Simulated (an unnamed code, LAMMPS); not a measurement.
# Amorphous Hg30S30 (60 atoms): atom by atom

Calculated values (unnamed code, Kohn-Sham DFT, PBE, PAW (set soft_2, large core), plane waves; cutoff 420 eV, Γ point, gaussian smearing of 0.025 eV; density 7.35 g/cm³) for the frame at 142 fs of a trajectory (instantaneous temperature 399 K).

Cell vectors (Å):

```
11.639 0.000 0.000
0.000 11.639 0.000
0.000 0.000 11.639
```

Positions in Å, forces in eV/Å:

```tsv
atom	x	y	z	fx	fy	fz
Hg1	8.612	10.974	6.154	-0.198	0.581	0.229
Hg2	10.960	3.882	4.927	0.213	0.543	-0.298
Hg3	9.360	5.820	8.004	-0.385	0.304	0.475
Hg4	11.084	7.132	10.536	-0.538	0.107	0.567
Hg5	5.537	11.290	2.187	-0.141	-0.118	-0.113
Hg6	10.718	8.643	5.404	0.659	0.066	-0.156
Hg7	1.005	0.105	4.149	-0.319	-0.713	-0.120
Hg8	9.574	1.994	8.415	-0.570	-0.304	0.103
Hg9	3.858	3.024	4.167	0.037	-0.031	-0.219
Hg10	9.326	9.645	2.088	0.110	0.139	-0.142
Hg11	5.947	3.761	0.674	0.541	0.085	-0.388
Hg12	1.263	5.058	2.155	-0.502	0.230	0.129
Hg13	6.869	8.237	7.494	-1.460	-0.343	1.906
Hg14	1.743	8.940	1.368	-0.554	0.113	0.357
Hg15	1.983	1.475	0.878	0.062	-0.299	-0.133
Hg16	3.795	9.231	5.319	-0.607	-0.658	-0.051
Hg17	4.845	5.421	8.561	0.421	0.213	-0.482
Hg18	0.022	11.153	10.019	-0.240	0.003	0.108
Hg19	7.199	0.208	10.233	-0.079	0.105	-0.282
Hg20	1.160	3.804	8.881	0.003	0.273	0.246
Hg21	6.831	7.935	11.191	-0.058	-0.227	-0.479
Hg22	4.637	0.753	6.345	1.083	0.302	-0.186
Hg23	4.930	7.011	2.301	-0.042	0.455	0.051
Hg24	3.760	10.232	9.891	-0.447	-0.208	0.084
Hg25	1.716	6.085	4.656	-0.379	-0.465	-0.512
Hg26	1.435	8.109	7.942	0.247	0.896	-0.567
Hg27	6.996	5.412	5.486	0.245	-0.565	0.529
Hg28	7.905	2.291	4.164	-0.687	-0.106	-0.302
Hg29	9.815	2.980	0.587	-0.273	0.015	-0.539
Hg30	9.329	6.630	2.677	0.003	-0.148	-0.478
S31	5.005	0.293	8.816	0.953	0.305	0.124
S32	0.229	1.989	10.797	0.142	0.000	-0.056
S33	5.043	7.782	9.340	0.953	0.675	-0.570
S34	7.086	6.157	1.240	0.025	-0.508	0.014
S35	4.891	5.358	4.264	0.105	-0.628	0.447
S36	11.416	2.987	7.129	-0.130	-0.532	-0.328
S37	9.636	6.088	5.100	0.070	-0.449	-0.012
S38	8.153	8.611	5.662	-0.118	0.006	-1.286
S39	10.079	10.954	4.102	0.201	0.375	-0.458
S40	5.789	2.068	2.580	-0.262	-0.228	-0.119
S41	9.226	11.072	8.607	0.284	0.677	0.500
S42	9.824	2.738	3.055	0.890	0.016	-0.701
S43	1.416	6.243	9.415	0.270	-0.522	0.676
S44	3.238	10.787	0.639	0.285	0.821	0.202
S45	7.234	1.405	6.173	-1.740	-0.377	1.076
S46	3.632	3.833	11.184	-0.242	1.688	8.797
S47	1.528	2.364	3.264	0.764	0.272	-0.191
S48	10.746	5.429	0.846	-0.010	0.059	0.032
S49	1.384	10.606	7.952	0.103	-0.051	0.105
S50	1.309	9.098	4.159	-0.097	0.084	0.070
S51	7.356	10.142	0.434	-0.095	0.389	0.513
S52	3.125	6.940	6.363	0.719	0.647	1.125
S53	2.784	6.792	1.106	0.608	-0.376	-0.371
S54	11.191	9.406	0.230	-0.098	0.084	0.072
S55	7.942	2.629	10.598	-0.019	0.119	0.370
S56	7.492	4.246	7.951	-0.584	0.545	-0.898
S57	2.247	0.674	6.353	-0.170	-0.331	0.092
S58	5.504	9.289	3.664	0.482	-0.040	-0.401
S59	3.658	3.484	9.456	0.373	-2.609	-8.141
S60	9.331	8.100	8.957	0.194	-0.355	-0.022
```

The quench rate of 5 K/ps is many orders above laboratory rates, so the cell is likely richer in defects and strain than a real sample. The network of bonds at the start is that of the classical potential that made the cell. Only the Γ point is sampled, in a cell whose shortest periodic width is 12 Å.

The r.m.s. force component is 1.03 eV/Å; the longest force, 8.96 eV/Å, acts on S46. The energy lies 45.8 meV/atom below that of the first step of this run.

The run (unnamed code, dynamics of 142 steps, PBE, HgS, 60 atoms, k-mesh 1×1×1, cutoff 420 eV) took 22 min on 4 threads of Arm Neoverse V1, shared host.

[Logs are printed without paths, hosts, clocks, repeated set-up lines and the standing remarks that a program may print on its own settings, such as how far it seeks lower states.]

[Hosts, paths, dates, database ids (printed as entryN), source tags and the programs' standing remarks are cut or masked in the printed files.]
